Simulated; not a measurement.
## CdSe monolayer: modes against uniaxial strain along the armchair direction, normal to a, with the width clamped

Aim: how do the optical modes of CdSe monolayer shift and split under this strain?

Program: an electronic-structure code. Level of theory: DFT PBEsol, scalar-relativistic, plane waves, PAW; PAW set soft_1. Results are calculated unless marked as measured.

Most raw output is cut from this account.

### Step 1. Starting point

The cell holds 2 atoms: 1 Cd and 1 Se. Its edges and angles: a = 4.450 Å, b = 4.450 Å, c = 24.400 Å, α = 90.0°, β = 90.0°, γ = 120.0°. Vacuum lies along c. The height across the vacuum is the one that the program set for its solve, not the one typed.

Structure file:

```cif
data_structure
_symmetry_space_group_name_H-M 'P 1'
_symmetry_Int_Tables_number 1
_cell_length_a 4.4500
_cell_length_b 4.4500
_cell_length_c 24.4000
_cell_angle_alpha 90.000
_cell_angle_beta 90.000
_cell_angle_gamma 120.000
_cell_volume 418.45
loop_
_atom_site_label
_atom_site_type_symbol
_atom_site_fract_x
_atom_site_fract_y
_atom_site_fract_z
_atom_site_occupancy
Cd1 Cd 0.33333 0.66667 0.41598 1
Se2 Se 0.66667 0.33333 0.40369 1
```

### Step 2. Relaxation

Harmonic phonons are second derivatives at a point where the forces vanish, and they are wanted at zero stress, so atoms and cell are relaxed first. The program lengthens the typed cell of 20.0 Å along the normal to 24.4 Å, as its cut-off of the electrostatics needs, and moves no atom.

input.yaml

```yaml
crystal:
  lattice:
    - [4.45, 0.0, 0.0]
    - [-2.225, 3.85381, 0.0]
    - [0.0, 0.0, 20.0]
  atoms:
    - { symbol: Cd, position: [0.333333, 0.666667, 0.5075] }
    - { symbol: Se, position: [0.666667, 0.333333, 0.4925] }
  periodic: [true, true, false]
kpoints:
  mp_grid: { grid: [9, 9, 1] }
hamiltonian:
  xc: pbesol
  pseudopotentials: { kind: paw, paw: { folder: soft_1 }, xc_functional: pbe }
scf:
  occupations: { method: gaussian, width: 0.02 }
output:
  forces: true
  stress: true
  eigenvalues: true
  write_density: true
  write_potential: true
  elf: true
  volumetric_format: npy
relax:
  adjacent_minimum: "off"
  f_tol: 0.005
  max_steps: 80
  cell: { stress_2d_tol: 0.02 }
```

Command:

```
> dft run input.yaml --threads 4 --pin off --max-ram 16384MiB --backend cpu --events-out ev --progress --plain --runs-dir out
```

Wall time 23 s (4 threads of Arm Neoverse V1, shared host); peak memory 0.71 GiB; 86 s of CPU time.

The steps of the relaxation:

```csv
step,energy less that of the first step (eV),largest force component (eV/Å),volume (Å³)
1,0.0000,0.0785,418.45
2,-0.0257,0.0144,406.99
3,-0.0280,0.0103,402.13
4,-0.0281,0.0050,401.63
5,-0.0281,0.0007,401.96
6*,-0.0278,0.0007,401.96
```

Relaxation steps marked * repeat the geometry before them on a plane-wave basis chosen anew for their cell, so energy and pressure can jump there.

The run keeps the 6 symmetry operations that it works with, so distortions that break them were not tested.

```csv
cell as run,before,after,change
a (Å),4.450,4.361,-2.0 %
b (Å),4.450,4.361,-2.0 %
```

The relaxed structure:

```xyz
2
Lattice="4.3615 0.0000 0.0000 -2.1807 3.7771 0.0000 0.0000 0.0000 24.4000" Properties=species:S:1:pos:R:3
Cd    0.0000    2.5181   10.1475
Se    2.1807    1.2590    9.8525
```

This step gave:

| Item | Value |
| --- | --- |
| gap on the k-mesh | 1.247 eV |
| area per atom | 8.237 Å² |

ELF in the ac plane at fractional y = 0.333, with atoms of Se within 0.2 Å of it. It is the smooth field of the valence electrons, not physical close to the nuclei.

Ten even steps from '_' (0.00) to '@' (0.82), each cell a mean:
```
____________________________
____________________________
____________________________
____________________________
____________________________
____________________________
____________________________
____________________________
____________________________
____________________________
____________________________
______________..........____
..........::==**######**==::
--::::::::++%%@@%%##%%@@%%**
--::..::--**%%%%**==++%%@@##
::______..==**%%@@@@@@@@##++
____________..--======--::..
____________________________
____________________________
____________________________
____________________________
____________________________
____________________________
____________________________
```
Columns run along a (4.4 Å), rows up along c (24.4 Å). Atoms in or near the plane, at fractional coordinates: Se at (0.67, 0.40).

Valence density in the ac plane at fractional y = 0.333, with atoms of Se within 0.2 Å of it. It is the smooth field of the valence electrons, not physical close to the nuclei.

Values in e/Å³, 24 rows by 14 columns, each cell a mean:
```
 0  0  0  0  0  0  0  0  0  0  0  0  0  0
 0  0  0  0  0  0  0  0  0  0  0  0  0  0
 0  0  0  0  0  0  0  0  0  0  0  0  0  0
 0  0  0  0  0  0  0  0  0  0  0  0  0  0
 0  0  0  0  0  0  0  0  0  0  0  0  0  0
 0  0  0  0  0  0  0  0  0  0  0  0  0  0
 0  0  0  0  0  0  0  0  0  0  0  0  0  0
 0  0  0  0  0  0  0  0  0  0  0  0  0  0
 0  0  0  0  0  0  0  0  0  0  0  0  0  0
 0  0  0  0  0  0  0  0  0  0  0  0  0  0
 0  0  0  0  0  0  0  0  0  0  0  0  0  0
 0  0  0  0  0  0  0  0  0  0  0  0  0  0
 0  0  0  0  0  0  0  0  0  0  0  0  0  0
 0  0  0  0  0  0  0  1  2  5  3  1  0  0
 0  0  0  0  0  0  0  1  8 23 13  2  1  0
 0  0  0  0  0  0  0  0  0  0  0  0  0  0
 0  0  0  0  0  0  0  0  0  0  0  0  0  0
 0  0  0  0  0  0  0  0  0  0  0  0  0  0
 0  0  0  0  0  0  0  0  0  0  0  0  0  0
 0  0  0  0  0  0  0  0  0  0  0  0  0  0
 0  0  0  0  0  0  0  0  0  0  0  0  0  0
 0  0  0  0  0  0  0  0  0  0  0  0  0  0
 0  0  0  0  0  0  0  0  0  0  0  0  0  0
 0  0  0  0  0  0  0  0  0  0  0  0  0  0
```
Columns run along a (4.4 Å), rows up along c (24.4 Å). Atoms in or near the plane, at fractional coordinates: Se at (0.67, 0.40).

Electrostatic potential energy in the ac plane at fractional y = 0.333, with atoms of Se within 0.2 Å of it. With pseudopotentials it is smooth inside the atoms' cores, unlike the true potential.

Ten even steps from '0' (-8.1 eV) to '9' (0.4 eV), each cell a mean:
```
99999999999999
99999999999999
99999999999999
99999999999999
99999999999999
99999999999999
99999999999999
99999999999999
99999999999999
99999999999999
99999999999999
99899999999999
88788899989998
54345531121125
55455410354003
88888887655688
99999999999999
99999999999999
99999999999999
99999999999999
99999999999999
99999999999999
99999999999999
99999999999999
```
Columns run along a (4.4 Å; values clipped at the 3rd and 97th percentile), rows up along c (24.4 Å). Atoms in or near the plane, at fractional coordinates: Se at (0.67, 0.40).

### Step 3. Tight relaxation

Phonons need small forces and stress, so the relaxation is finished with tight tolerances on 9×9×1 k points.

input.yaml, the sections that differ from step 2:

```yaml
crystal:
  lattice:
    - [4.36145681, 0.0, 0.0]
    - [-2.180728405, 3.777132395, 0.0]
    - [0.0, 0.0, 24.4]
  atoms:
    - { symbol: Cd, position: [0.3333333333, 0.6666666667, 0.4158831662] }
    - { symbol: Se, position: [0.6666666667, 0.3333333333, 0.403788965] }
  periodic: [true, true, false]
scf:
  occupations: { method: fixed }
relax:
  adjacent_minimum: "off"
  f_tol: 0.001
  max_steps: 60
  cell: { stress_2d_tol: 0.002 }
# kpoints, hamiltonian, output: as in step 2
```

Run time: 10 s. Hardware: 4 threads; peak memory 0.68 GiB; 37 s of CPU time.

Little changed from the start: no atom moved by 0.005 Å and no cell edge by 0.1 %.

Electrostatic potential energy in the ac plane at fractional y = 0.333, with atoms of Se within 0.2 Å of it. With pseudopotentials it is smooth inside the atoms' cores, unlike the true potential.

Ten even steps from '0' (-8.1 eV) to '9' (0.4 eV), each cell a mean:
```
99999999999999
99999999999999
99999999999999
99999999999999
99999999999999
99999999999999
99999999999999
99999999999999
99999999999999
99999999999999
99999999999999
99899999999999
88788899989998
54345531121125
55455410354003
88888887655688
99999999999999
99999999999999
99999999999999
99999999999999
99999999999999
99999999999999
99999999999999
99999999999999
```
Columns run along a (4.4 Å; values clipped at the 3rd and 97th percentile), rows up along c (24.4 Å). Atoms in or near the plane, at fractional coordinates: Se at (0.67, 0.40).

Valence density in the ac plane at fractional y = 0.333, with atoms of Se within 0.2 Å of it. It is the smooth field of the valence electrons, not physical close to the nuclei.

Values in e/Å³, 24 rows by 14 columns, each cell a mean:
```
 0  0  0  0  0  0  0  0  0  0  0  0  0  0
 0  0  0  0  0  0  0  0  0  0  0  0  0  0
 0  0  0  0  0  0  0  0  0  0  0  0  0  0
 0  0  0  0  0  0  0  0  0  0  0  0  0  0
 0  0  0  0  0  0  0  0  0  0  0  0  0  0
 0  0  0  0  0  0  0  0  0  0  0  0  0  0
 0  0  0  0  0  0  0  0  0  0  0  0  0  0
 0  0  0  0  0  0  0  0  0  0  0  0  0  0
 0  0  0  0  0  0  0  0  0  0  0  0  0  0
 0  0  0  0  0  0  0  0  0  0  0  0  0  0
 0  0  0  0  0  0  0  0  0  0  0  0  0  0
 0  0  0  0  0  0  0  0  0  0  0  0  0  0
 0  0  0  0  0  0  0  0  0  0  0  0  0  0
 0  0  0  0  0  0  0  1  2  5  3  1  0  0
 0  0  0  0  0  0  0  1  8 23 13  2  1  0
 0  0  0  0  0  0  0  0  0  0  0  0  0  0
 0  0  0  0  0  0  0  0  0  0  0  0  0  0
 0  0  0  0  0  0  0  0  0  0  0  0  0  0
 0  0  0  0  0  0  0  0  0  0  0  0  0  0
 0  0  0  0  0  0  0  0  0  0  0  0  0  0
 0  0  0  0  0  0  0  0  0  0  0  0  0  0
 0  0  0  0  0  0  0  0  0  0  0  0  0  0
 0  0  0  0  0  0  0  0  0  0  0  0  0  0
 0  0  0  0  0  0  0  0  0  0  0  0  0  0
```
Columns run along a (4.4 Å), rows up along c (24.4 Å). Atoms in or near the plane, at fractional coordinates: Se at (0.67, 0.40).

ELF in the ac plane at fractional y = 0.333, with atoms of Se within 0.2 Å of it. It is the smooth field of the valence electrons, not physical close to the nuclei.

Ten even steps from '_' (0.00) to '@' (0.82), each cell a mean:
```
____________________________
____________________________
____________________________
____________________________
____________________________
____________________________
____________________________
____________________________
____________________________
____________________________
____________________________
______________..........____
..........::==**######**==::
--::::::::++%%@@%%##%%@@%%**
--::..::--**%%%%**==++%%@@##
::______..==**%%@@@@@@@@##++
____________..--======--::..
____________________________
____________________________
____________________________
____________________________
____________________________
____________________________
____________________________
```
Columns run along a (4.4 Å), rows up along c (24.4 Å). Atoms in or near the plane, at fractional coordinates: Se at (0.67, 0.40).

The largest force component left is 0.74 meV/Å, within the tolerances set.

### Step 4. Modes at rest

Phonons follow from the second derivative of the energy, found here by linear response.

The modes at rest are the reference of the series.

input.yaml, the sections that differ from step 3:

```yaml
output:
  eigenvalues: true
phonons:
  method: dfpt
# crystal, kpoints, hamiltonian, scf: as in step 3
# relax: removed
```

Elapsed: 35 s, on 4 threads; peak memory 1.2 GiB.

This step gave:

```
sum-rule residual before enforcement                    : 9.00e-5 eV/Å²
point group                                             : 3m
highest optical mode at the zone centre (no LO-TO term) : 212.7 cm⁻¹
lowest optical zone-centre mode                         : 52.43 cm⁻¹
```

Without the LO-TO term. Patterns of degenerate modes are one choice out of their space. The modes at Γ (shares of kinetic energy by element, %):

```csv
mode,frequency (cm⁻¹),symmetry,Cd %,Se %
1,0.0,acoustic,59,41
2,0.0,acoustic,59,41
3,0.0,acoustic,59,41
4,52.4,A1,41,59
5,212.7,E,41,59
6,212.7,E,41,59
```

Displacements in mode 4 (52.4 cm⁻¹), the largest set to 1:
```
Cd1  0.00  0.00 -0.70
Se2  0.00  0.00  1.00
```

Displacements in mode 5 (212.7 cm⁻¹), the largest set to 1:
```
Cd1  0.00 -0.70  0.00
Se2  0.00  1.00  0.00
```

Before it was imposed, the acoustic sum rule was missed by 9.0e-5 eV/Å². Small misses are needed for a sound result but don't prove that mesh and cutoff are converged. The lowest optical mode is real, 52.4 cm⁻¹.

### Step 5. Relaxation of a member: uniaxial strain of +5 % along the armchair direction, normal to a, with the width clamped

The cell takes a uniaxial strain of +5 % along the armchair direction, normal to a, with the width clamped. The cell is held, and the atoms relax in it.

input.yaml, the sections that differ from step 4:

```yaml
crystal:
  lattice:
    - [4.36145681, 0.0, 0.0]
    - [-2.180728405, 3.9659890145, 0.0]
    - [0.0, 0.0, 24.4]
  atoms:
    - { symbol: Cd, position: [0.3360267084, 0.6720534167, 0.4098330138] }
    - { symbol: Se, position: [0.6639732916, 0.3279465833, 0.4098391174] }
  periodic: [true, true, false]
scf:
  occupations: { method: gaussian, width: 0.02 }
output:
  forces: true
  stress: true
  eigenvalues: true
relax:
  adjacent_minimum: "off"
  f_tol: 0.001
  max_steps: 60
# kpoints, hamiltonian: as in step 4
# phonons: removed
```

The job ended after 20 s (4 threads; peak memory 0.78 GiB; 77 s of CPU time).

Hardly anything moved in the relaxation; the energy changed by under 0.2 meV an atom.

Numbers from this step:

```yaml
gap_on_the_k_mesh: 0.8450 eV
area_per_atom: 8.649 Å²
```

The largest force component left is 0.0066 meV/Å.

### Step 6. Zone-centre modes of the member: uniaxial strain of +5 % along the armchair direction, normal to a, with the width clamped

The zone-centre modes follow for uniaxial strain of +5 % along the armchair direction, normal to a, with the width clamped.

input.yaml, the sections that differ from step 5:

```yaml
crystal:
  lattice:
    - [4.36145681, 0.0, 0.0]
    - [-2.180728405, 3.9659890145, 0.0]
    - [0.0, 0.0, 24.4]
  atoms:
    - { symbol: Cd, position: [0.3365570403, 0.6731140807, 0.4098360656] }
    - { symbol: Se, position: [0.6634429597, 0.3268859193, 0.4098360656] }
  periodic: [true, true, false]
scf:
  occupations: { method: fixed }
output:
  eigenvalues: true
phonons:
  method: dfpt
# kpoints, hamiltonian: as in step 5
# relax: removed
```

The job ended after 49 s (4 threads; peak memory 1.3 GiB; 3.1 min of CPU time).

Numbers from this step:

| Property | Result |
| --- | --- |
| gap on the k-mesh | 0.8451 eV |
| sum-rule residual before enforcement | 1.25e-4 eV/Å² |
| point group | mm2 |
| highest optical mode at the zone centre (no LO-TO term) | 191.6 cm⁻¹ |
| lowest optical zone-centre mode | 20.86 cm⁻¹ |

Without the LO-TO term. Patterns of degenerate modes are one choice out of their space. Modes at Γ, with each element's share of the kinetic energy:

```csv
mode,frequency (cm⁻¹),symmetry,Cd %,Se %
1,0.0,acoustic,59,41
2,0.0,acoustic,59,41
3,0.0,acoustic,59,41
4,20.9,B1,41,59
5,190.6,A1,41,59
6,191.6,B2,41,59
```

Displacements in mode 4 (20.9 cm⁻¹), the largest set to 1:
```
Cd1  0.00  0.00 -0.70
Se2  0.00  0.00  1.00
```

Displacements in mode 6 (191.6 cm⁻¹), the largest set to 1:
```
Cd1 -0.70  0.00  0.00
Se2  1.00  0.00  0.00
```

The lowest optical mode is real, 20.9 cm⁻¹, and the highest lies at 191.6 cm⁻¹.

For the highest optical mode at the zone centre (no LO-TO term), step 4 gave 213 cm⁻¹; this run, with strain 5 %, gives 192 cm⁻¹ (-10 %).

### Step 7. Relaxation of a member: uniaxial strain of -3 % along the armchair direction, normal to a, with the width clamped

The cell takes a uniaxial strain of -3 % along the armchair direction, normal to a, with the width clamped. The cell is held, and the atoms relax in it.

input.yaml, the sections that differ from step 6:

```yaml
crystal:
  lattice:
    - [4.36145681, 0.0, 0.0]
    - [-2.180728405, 3.6638184232, 0.0]
    - [0.0, 0.0, 24.4]
  atoms:
    - { symbol: Cd, position: [0.3316911804, 0.6633823608, 0.4176641088] }
    - { symbol: Se, position: [0.6683088196, 0.3366176392, 0.4020080224] }
  periodic: [true, true, false]
scf:
  occupations: { method: gaussian, width: 0.02 }
output:
  forces: true
  stress: true
  eigenvalues: true
relax:
  adjacent_minimum: "off"
  f_tol: 0.001
  max_steps: 60
# kpoints, hamiltonian: as in step 6
# phonons: removed
```

It took 24 s on 4 threads; peak memory 0.75 GiB.

Relaxation path:

```csv
step,energy less that of the first step (eV),largest force component (eV/Å)
1,0.0000,0.1140
2,-0.0011,0.0201
3,-0.0014,0.0027
4,-0.0014,0.0001
```

The run keeps the 2 symmetry operations that it works with, so distortions that break them were not tested.

The atoms that moved most (Å):

```csv
atom,dx,dy,dz,length
Cd1,0.000,-0.007,0.020,0.021
Se2,0.000,0.007,-0.020,0.021
```

Final coordinates:

```xyz
2
Lattice="4.3615 0.0000 0.0000 -2.1807 3.6638 0.0000 0.0000 0.0000 24.4000" Properties=species:S:1:pos:R:3
Cd    0.0000    2.4240   10.2105
Se    2.1807    1.2399    9.7895
```

Numbers from this step:

```yaml
gap_on_the_k_mesh: 1.283 eV
area_per_atom: 7.99 Å²
```

The largest force component left is 0.094 meV/Å.

### Step 8. Zone-centre modes of the member: uniaxial strain of -3 % along the armchair direction, normal to a, with the width clamped

The zone-centre modes follow for uniaxial strain of -3 % along the armchair direction, normal to a, with the width clamped.

input.yaml, the sections that differ from step 7:

```yaml
crystal:
  lattice:
    - [4.36145681, 0.0, 0.0]
    - [-2.180728405, 3.6638184232, 0.0]
    - [0.0, 0.0, 24.4]
  atoms:
    - { symbol: Cd, position: [0.3307975284, 0.6615950568, 0.4184651146] }
    - { symbol: Se, position: [0.6692024716, 0.3384049432, 0.4012070166] }
  periodic: [true, true, false]
scf:
  occupations: { method: fixed }
output:
  eigenvalues: true
phonons:
  method: dfpt
# kpoints, hamiltonian: as in step 7
# relax: removed
```

Run time: 47 s. Hardware: 4 threads; peak memory 1.2 GiB; 3 min of CPU time.

This step gave:

| Quantity | Value |
| --- | --- |
| sum-rule residual before enforcement | 3.52e-5 eV/Å² |
| point group | m |
| highest optical mode at the zone centre (no LO-TO term) | 223.3 cm⁻¹ |
| lowest optical zone-centre mode | 73.24 cm⁻¹ |

Without the LO-TO term. Patterns of degenerate modes are one choice out of their space. Modes at Γ, with each element's share of the kinetic energy:

```csv
mode,frequency (cm⁻¹),symmetry,Cd %,Se %
1,0.0,acoustic,59,41
2,0.0,acoustic,59,41
3,0.0,acoustic,59,41
4,73.2,A',41,59
5,218.6,A',41,59
6,223.3,A'',41,59
```

Displacements in mode 4 (73.2 cm⁻¹), the largest set to 1:
```
Cd1  0.00  0.00 -0.70
Se2  0.00  0.00  1.00
```

Displacements in mode 6 (223.3 cm⁻¹), the largest set to 1:
```
Cd1 -0.70  0.00  0.00
Se2  1.00  0.00  0.00
```

The lowest optical mode is real, 73.2 cm⁻¹, and the highest lies at 223.3 cm⁻¹.

For the highest optical mode at the zone centre (no LO-TO term), step 4 gave 213 cm⁻¹; this run, with strain -3 %, gives 223 cm⁻¹ (+5 %).

### Step 9. The series together

The members are set side by side, also those not shown above.

Energies are extrapolated to zero smearing, and E0 is that at rest; the cell is clamped and the atoms are relaxed. State of the crystal along the series:

```csv
strain (%),E - E0 (meV/atom),gap on mesh (eV)
-3,7.552,1.283
-2,3.365,1.274
-1,0.8398,1.262
0,0,1.247
1,0.859,1.164
2,3.426,1.078
3,7.704,0.9914
4,13.7,0.9105
5,21.6,0.845
```

Optical modes are counted from below at rest and tracked from member to member by their patterns, and modes that stay within 0.3 cm⁻¹ of each other stand once; labels, where given, are those at rest, then, where named, those of the strained cell; the cell is clamped and the atoms are relaxed. Optical modes along the series:

```csv
strain (%),optical mode 1 A1 to A' (cm⁻¹),optical mode 2 E to A'' single part (cm⁻¹),optical mode 3 E to A' single part (cm⁻¹)
-3,73.24,223.3,218.6
-2,66.94,219.8,217.1
-1,60.06,216.3,215.2
0,52.43,212.7,212.7
1,44.7,208.9,209.7
2,35.02,205.2,206.2
3,22.13,201.4,202.3
4,10.69,197.1,197.3
5,20.86,191.6,190.6
```

Value and slope at zero strain of a cubic (a lower polynomial where under five rows exist) through the rows within 2 % of rest. Slopes at rest:

```csv
mode,frequency (cm⁻¹),shift per percent of strain (cm⁻¹)
optical mode 2 E to A'' single part,212.7,-3.68
optical mode 3 E to A' single part,212.7,-2.76
```

### Step 10. What came out

```json
{
 "members": "9",
 "highest optical mode at the zone centre (no LO-TO term), at rest": "212.7 cm⁻¹",
 "optical mode 2 E to A'' single part, shift per percent": "-3.68 cm⁻¹",
 "optical mode 3 E to A' single part, shift per percent": "-2.76 cm⁻¹"
}
```

The strain lowers the symmetry: the level at 212.7 cm⁻¹ splits, into 191.6 and 190.6 cm⁻¹ at +5 %. The fastest shift in the table of slopes is -3.7 cm⁻¹ for each percent (optical mode 2 E to A'' single part). The width is clamped, so the contraction across the strain that a free sheet shows is left out. These are harmonic frequencies at zero temperature: anharmonic shifts, linewidths and thermal expansion are left out. The starting cell was built on a prototype and not taken from a measurement. The PAW files were made for PBE; the program adapts parts of them to the functional of the run, but their partial waves stay those of PBE, an approximation that was not tested in this session. Only the zone centre was solved, so an instability at another wavevector cannot show here. In a sheet the LO-TO splitting vanishes at the zone centre, so no such term is missing here.

[Logs are printed without paths, hosts, clocks, repeated set-up lines and the standing remarks that a program may print on its own settings, such as how far it seeks lower states.]

[Hosts, paths, dates, database ids (printed as entryN), source tags and the programs' standing remarks are cut or masked in the printed files.]
